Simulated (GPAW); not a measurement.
**Screening of a field by alpha-Al2Se3 ferroelectric layer monolayer**

How does alpha-Al2Se3 ferroelectric layer monolayer screen a perpendicular field?

Method: GPAW, PAW setups; layer in a repeated cell with vacuum, relaxation of atoms and in-plane cell, in the first sound run; inputs show where later runs differ, in GPAW 26.7.0.

### 1. Starting point

The cell holds 5 atoms: 3 Se and 2 Al. Its edges and angles: a = 3.790 Å, b = 3.790 Å, c = 20.612 Å, α = 90.0°, β = 90.0°, γ = 120.0°. Vacuum lies along c.

### 2. Relaxing the atoms

Forces are removed first; all later runs use this geometry.

The input, run.py:

```python
import json
import numpy as np
from ase import Atoms
from ase.filters import FrechetCellFilter
from ase.optimize import BFGS
from gpaw import GPAW, PW

slab = Atoms(
    ['Se', 'Al', 'Se', 'Al', 'Se'],
    positions=[
        [0.00000, 0.00000, 7.00000],
        [-0.00000, 2.18816, 8.26999],
        [-0.00000, 2.18816, 10.67999],
        [1.89500, 1.09408, 12.36212],
        [0.00000, 0.00000, 13.61212]],
    cell=[[3.79, 0.0, 0.0], [-1.895, 3.28224, 0.0], [0.0, 0.0, 20.6121]],
    pbc=[True, True, True])

slab.calc = GPAW(mode=PW(600), xc='PBE', kpts={'size': (9, 9, 1), 'gamma': True},
                 occupations={'name': 'fermi-dirac', 'width': 0.05}, nbands='200%',
                 convergence={'density': 1e-05}, maxiter=200,
                 symmetry={'tolerance': 1e-3}, txt='slab.txt')
result = {}
# The in-plane cell is free; stress needs a cell that repeats along all three vectors
path = []
opt = BFGS(FrechetCellFilter(slab, mask=[1, 1, 0, 0, 0, 1]), maxstep=0.2)
opt.attach(lambda: path.append((slab.get_potential_energy(), slab.positions.tolist(), slab.get_forces().tolist())))
result['relaxed'] = bool(opt.run(fmax=0.02, steps=45))
result['path'] = path
result['cell'] = slab.cell.tolist()
print('in-plane lattice', slab.cell.cellpar().round(4)[[0, 1, 5]])
energy = slab.get_potential_energy()
fermi = slab.calc.get_fermi_level()
v = slab.calc.get_electrostatic_potential().mean((0, 1)) - fermi
n = slab.calc.get_pseudo_density().mean((0, 1))
L = slab.cell[2, 2]
z = np.arange(len(v)) * L / len(v)
low, high = slab.positions[:, 2].min(), slab.positions[:, 2].max()
below, above = np.interp([low - 4.8, high + 4.8], z, v)
slopes = [np.interp(x, z, np.gradient(v, z)) for x in (low - 4.8, high + 4.8)]
eps = np.array([[slab.calc.get_eigenvalues(k, s) for k in range(len(slab.calc.get_ibz_k_points()))]
                for s in range(slab.calc.get_number_of_spins())]) - fermi
top, bottom = eps[eps < 0].max(), eps[eps > 0].min()
dipole = slab.get_dipole_moment()[2]
print(f'energy {energy:.4f} eV, Fermi level {fermi:.4f} eV, dipole {dipole:.5f} e A')
print(f'potential 4.8 A off the faces, from the Fermi level: lower {below:.4f} eV, upper {above:.4f} eV')
print(f'slope of the potential there: lower {slopes[0]:.5f}, upper {slopes[1]:.5f} eV/A')
print(f'nearest levels on the mesh: {top:.4f} and {bottom:.4f} eV')
print('magnetic moment', round(slab.get_magnetic_moment(), 3))
result.update(energy=energy, fermi=fermi, dipole=dipole, below=below, above=above, slopes=slopes, edges=[top, bottom],
              z=z.tolist(), v=v.tolist(), n=n.tolist(), positions=slab.positions.tolist(),
              forces=slab.get_forces(apply_constraint=False).tolist(), moments=slab.get_magnetic_moments().tolist())
json.dump(result, open('result.json', 'w'))
```

Launch:

```console
$ OMP_NUM_THREADS=1 OPENBLAS_NUM_THREADS=1 python run.py
```

The log of the run:

```text
Step          Energy          fmax
BFGS:    0      -21.900015        1.041679
BFGS:    1      -21.919837        0.897295
BFGS:    2      -21.987248        0.774330
BFGS:    3      -21.998243        0.715584
BFGS:    4      -22.027297        0.442088
BFGS:    5      -22.030694        0.327389
BFGS:    6      -22.037982        0.109924
BFGS:    7      -22.040214        0.072424
BFGS:    8      -22.040862        0.073843
BFGS:    9      -22.041282        0.073535
BFGS:   10      -22.041893        0.061786
BFGS:   11      -22.042476        0.038664
BFGS:   12      -22.042753        0.033127
BFGS:   13      -22.042820        0.024447
BFGS:   14      -22.042840        0.015054
in-plane lattice [  3.7898   3.7898 120.    ]
energy -22.0428 eV, Fermi level -0.0985 eV, dipole -0.19683 e A
potential 4.8 A off the faces, from the Fermi level: lower 4.4263 eV, upper 5.0855 eV
slope of the potential there: lower -0.13917, upper -0.13896 eV/A
nearest levels on the mesh: -0.8732 and 0.8667 eV
magnetic moment 0.0
```

The job ended after 7.8 min (1 thread of Intel Xeon Platinum 8488C (Sapphire Rapids), shared host; peak memory 0.4 GiB).

Numbers from this step:

| Item | Value |
| --- | --- |
| dipole along the normal | -0.1968 e·Å |
| levels nearest the Fermi level on the mesh | -0.8732, 0.8667 eV from the Fermi level |

The electrostatic potential energy of an electron (without an applied field's), less the Fermi level, planar mean oscillates, so the rows of the table below give means over windows of 0.5 Å about each position, cut where the curve ends. Its maxima inside the range that stand out by 2 % of the span (Å: eV): 7.90: -9.00, 9.62: 1.49, 11.51: -3.00, 12.80: -6.28, 15.80: 5.38. Its minima: 7.21: -17.1, 8.24: -9.89, 10.65: -14.5, 12.28: -8.34, 13.48: -15.0.

The electrostatic potential energy of an electron (without an applied field's), less the Fermi level, planar mean by z; means over each step:

z (Å), electrostatic potential energy of an electron (without an applied field's), less the Fermi level, planar mean (eV) and a bar from the least value:
```
      0.0        4.7 #############################
      0.5        4.7 #############################
      1.0        4.6 #############################
      1.5        4.6 #############################
      2.0        4.5 #############################
      2.5        4.4 ############################
      3.0        4.3 ############################
      3.5        4.3 ############################
      4.0        4.2 ############################
      4.5        4.1 ############################
      5.0        4.0 ############################
      5.5        3.7 ###########################
      6.0        2.6 ##########################
      6.5       -1.8 ###################
      7.0      -12.9 #
      7.5      -13.4 
      8.0       -9.4 ######
      8.5       -8.2 ########
      9.0       -2.2 ##################
      9.5        1.2 #######################
     10.0       -1.6 ###################
     10.5      -11.5 ###
     11.0       -9.2 #######
     11.5       -3.5 ################
     12.0       -6.6 ###########
     12.5       -7.4 ##########
     13.0       -8.5 ########
     13.5      -13.4 
     14.0       -3.3 ################
     14.5        3.3 ###########################
     15.0        5.0 #############################
     15.5        5.4 ##############################
     16.0        5.4 ##############################
     16.5        5.3 ##############################
     17.0        5.3 ##############################
     17.5        5.2 ##############################
     18.0        5.1 ##############################
     18.5        5.1 #############################
     19.0        5.0 #############################
     19.5        4.9 #############################
     20.0        4.8 #############################
     20.5        4.8 #############################
```

The pseudo valence density, planar mean oscillates, so the rows of the table below give means over windows of 0.5 Å about each position, cut where the curve ends. Its maxima inside the range that stand out by 2 % of the span (Å: e/Å³): 6.87: 0.305, 7.56: 0.377, 10.31: 0.302, 11.16: 0.340, 13.05: 0.378, 13.91: 0.300. Its minima: 7.21: 0.195, 9.10: 0.102, 10.65: 0.176, 12.20: 0.134, 13.57: 0.201.

Table of pseudo valence density, planar mean by z; means over each step:

```csv
z (Å),"pseudo valence density, planar mean (e/Å³)"
3.5,3.6e-5
4.0,1.6e-4
4.5,7.5e-4
5.0,0.00340
5.5,0.0155
6.0,0.0660
6.5,0.208
7.0,0.255
7.5,0.323
8.0,0.269
8.5,0.123
9.0,0.104
9.5,0.130
10.0,0.235
10.5,0.240
11.0,0.300
11.5,0.241
12.0,0.150
12.5,0.217
13.0,0.345
13.5,0.238
14.0,0.258
14.5,0.102
15.0,0.0259
15.5,0.00594
16.0,0.00136
16.5,3.2e-4
17.0,7.4e-5
17.5,1.7e-5
```

The relaxation lowered the energy of the cell by 0.143 eV (energies extrapolated to zero smearing; the optimiser's log prints free energies). The largest force left on a free atom is 0.015 eV/Å.

### 3. The slab's potential

With the geometry fixed, the planar mean of the potential gives the vacuum level on each side.

This step: GPAW, PAW setups; slab in vacuum (GPAW 26.7.0).

The cell differs from the one that the last finished run ended in (c 20.612 → 20.272 Å).

Edit run.py of step 2 so:

```diff
@@ -3,4 +3,2 @@
 from ase import Atoms
-from ase.filters import FrechetCellFilter
-from ase.optimize import BFGS
 from gpaw import GPAW, PW
@@ -10,23 +8,16 @@
     positions=[
-        [0.00000, 0.00000, 7.00000],
-        [-0.00000, 2.18816, 8.26999],
-        [-0.00000, 2.18816, 10.67999],
-        [1.89500, 1.09408, 12.36212],
-        [0.00000, 0.00000, 13.61212]],
-    cell=[[3.79, 0.0, 0.0], [-1.895, 3.28224, 0.0], [0.0, 0.0, 20.6121]],
-    pbc=[True, True, True])
+        [0.00000, -0.00000, 7.00000],
+        [-0.00000, 2.18803, 8.13295],
+        [-0.00000, 2.18803, 10.46756],
+        [1.89489, 1.09402, 12.04588],
+        [0.00000, 0.00000, 13.27187]],
+    cell=[[3.78978, 0.0, 0.0], [-1.89489, 3.28205, 0.0], [0.0, 0.0, 20.2719]],
+    pbc=[True, True, False])
 
-slab.calc = GPAW(mode=PW(600), xc='PBE', kpts={'size': (9, 9, 1), 'gamma': True},
+slab.calc = GPAW(mode=PW(400), xc='PBE', kpts={'size': (9, 9, 1), 'gamma': True},
                  occupations={'name': 'fermi-dirac', 'width': 0.05}, nbands='200%',
                  convergence={'density': 1e-05}, maxiter=200,
+                 poissonsolver={'dipolelayer': 'xy'},
                  symmetry={'tolerance': 1e-3}, txt='slab.txt')
 result = {}
-# The in-plane cell is free; stress needs a cell that repeats along all three vectors
-path = []
-opt = BFGS(FrechetCellFilter(slab, mask=[1, 1, 0, 0, 0, 1]), maxstep=0.2)
-opt.attach(lambda: path.append((slab.get_potential_energy(), slab.positions.tolist(), slab.get_forces().tolist())))
-result['relaxed'] = bool(opt.run(fmax=0.02, steps=45))
-result['path'] = path
-result['cell'] = slab.cell.tolist()
-print('in-plane lattice', slab.cell.cellpar().round(4)[[0, 1, 5]])
 energy = slab.get_potential_energy()
```

The log of the run:

```text
energy -22.0061 eV, Fermi level -0.0198 eV, dipole -0.12045 e A
potential 4.8 A off the faces, from the Fermi level: lower 3.8766 eV, upper 5.6323 eV
slope of the potential there: lower -0.00009, upper 0.00013 eV/A
nearest levels on the mesh: -0.8488 and 0.8446 eV
magnetic moment 0.0
```

Wall time 23 s (1 thread); peak memory 0.21 GiB.

This step gave:

| Property | Result |
| --- | --- |
| dipole along the normal | -0.1205 e·Å |
| levels nearest the Fermi level on the mesh | -0.8488, 0.8446 eV from the Fermi level |
| upper work function | 5.632 eV |
| lower work function | 3.877 eV |
| upper ionisation energy | 6.481 eV |

The electrostatic potential energy of an electron (without an applied field's), less the Fermi level, planar mean oscillates, so the rows of the table below give means over windows of 1 Å about each position, cut where the curve ends. Its maxima inside the range that stand out by 2 % of the span (Å: eV): 7.7: -9.04, 9.4: 1.51, 11.3: -2.99, 12.6: -6.22, 18.5: 5.63. Its minima: 7.1: -17.0, 8.0: -9.91, 10.5: -14.6, 12.0: -8.30, 13.2: -14.9.

The electrostatic potential energy of an electron (without an applied field's), less the Fermi level, planar mean by z; means over each step:

```csv
z (Å),"electrostatic potential energy of an electron (without an applied field's), less the Fermi level, planar mean (eV)"
0,4.20
1,3.88
2,3.88
3,3.88
4,3.87
5,3.71
6,0.770
7,-13.0
8,-9.03
9,-0.858
10,-5.78
11,-6.80
12,-6.85
13,-10.7
14,-0.645
15,5.27
16,5.61
17,5.63
18,5.63
19,5.63
20,5.50
```

The pseudo valence density, planar mean by z:

```
z (Å)  pseudo valence density, planar mean (e/Å³)
 0.00                                           0
 0.63                                           0
 1.06                                           0
 1.69                                           0
 2.11                                      6.5e-7
 2.75                                      7.7e-6
 3.17                                      2.5e-5
 3.80                                      1.6e-4
 4.43                                     0.00103
 4.86                                     0.00361
 5.49                                      0.0241
 5.91                                      0.0815
 6.55                                       0.301
 6.97                                       0.192
 7.60                                       0.351
 8.24                                       0.119
 8.66                                       0.105
 9.29                                       0.123
 9.71                                       0.210
10.35                                       0.206
10.77                                       0.330
11.40                                       0.207
11.83                                       0.138
12.46                                       0.275
13.09                                       0.278
13.51                                       0.272
14.15                                       0.140
14.57                                      0.0444
15.20                                     0.00670
15.63                                     0.00189
16.26                                      2.9e-4
16.89                                      4.2e-5
17.32                                      1.2e-5
17.95                                      2.1e-6
18.37                                      7.0e-7
19.00                                           0
19.43                                           0
20.06                                           0
```

The layer is gapped, so the Fermi level lies somewhere inside the gap, set by smearing and numerics, and these work functions are no property of the material; the band edges below the vacuum level are. The potential is flat to 1.3e-4 eV/Å where it is read, so the vacuum is wide enough.

### 4. In a field

A uniform field along the normal polarises the slab; the atoms stay fixed, so this is the electronic response alone.

Edit run.py of step 3 so:

```diff
@@ -4,2 +4,3 @@
 from gpaw import GPAW, PW
+from gpaw.external import ConstantElectricField
 
@@ -20,2 +21,3 @@
                  poissonsolver={'dipolelayer': 'xy'},
+                 external=ConstantElectricField(-0.2, [0, 0, 1]),
                  symmetry={'tolerance': 1e-3}, txt='slab.txt')
```

The log of the run:

```text
energy -22.0412 eV, Fermi level -0.0217 eV, dipole -0.23056 e A
potential 4.8 A off the faces, from the Fermi level: lower 3.0812 eV, upper 6.4361 eV
slope of the potential there: lower -0.00003, upper 0.00020 eV/A
nearest levels on the mesh: -0.8841 and 0.8766 eV
magnetic moment 0.0
```

It took 53 s on 1 thread; peak memory 0.3 GiB.

Numbers from this step:

```yaml
dipole_along_the_normal: -0.2306 e·Å
levels_nearest_the_fermi_level_on_the_mesh: -0.8841, 0.8766 eV from the Fermi level
potential_below_the_slab_the_applied_field_s_own_ramp_left_out: 3.081 eV from the Fermi level
potential_above_the_slab_the_applied_field_s_own_ramp_left_out: 6.436 eV from the Fermi level
```

The electrostatic potential energy of an electron (without an applied field's), less the Fermi level, planar mean by z:

```csv
z (Å),"electrostatic potential energy of an electron (without an applied field's), less the Fermi level, planar mean (eV)"
0.0,4.76
0.5,3.08
1.0,3.08
1.5,3.08
2.0,3.08
2.5,3.08
3.0,3.08
3.5,3.08
4.0,3.08
4.5,3.06
5.0,2.98
5.5,2.60
6.0,0.910
6.5,-5.95
7.0,-17.5
7.5,-10.6
8.0,-10.2
8.5,-6.32
9.0,-0.286
9.5,1.19
10.0,-4.81
10.5,-14.3
11.0,-4.89
11.5,-3.59
12.0,-7.82
12.5,-5.92
13.0,-11.1
13.5,-10.2
14.0,1.46
14.5,5.26
15.0,6.17
15.5,6.37
16.0,6.42
16.5,6.43
17.0,6.44
17.5,6.44
18.0,6.44
18.5,6.44
19.0,6.44
19.5,6.44
20.0,5.98
```

The dipole is now -0.231 e Å, against -0.12 in the run without a field.

(Part 1 of 3 ends here.)

[Logs are printed without paths, hosts, clocks, repeated set-up lines and the standing remarks that a program may print on its own settings, such as how far it seeks lower states.]

[Hosts, paths, dates, database ids (printed as entryN), source tags and the programs' standing remarks are cut or masked in the printed files.]
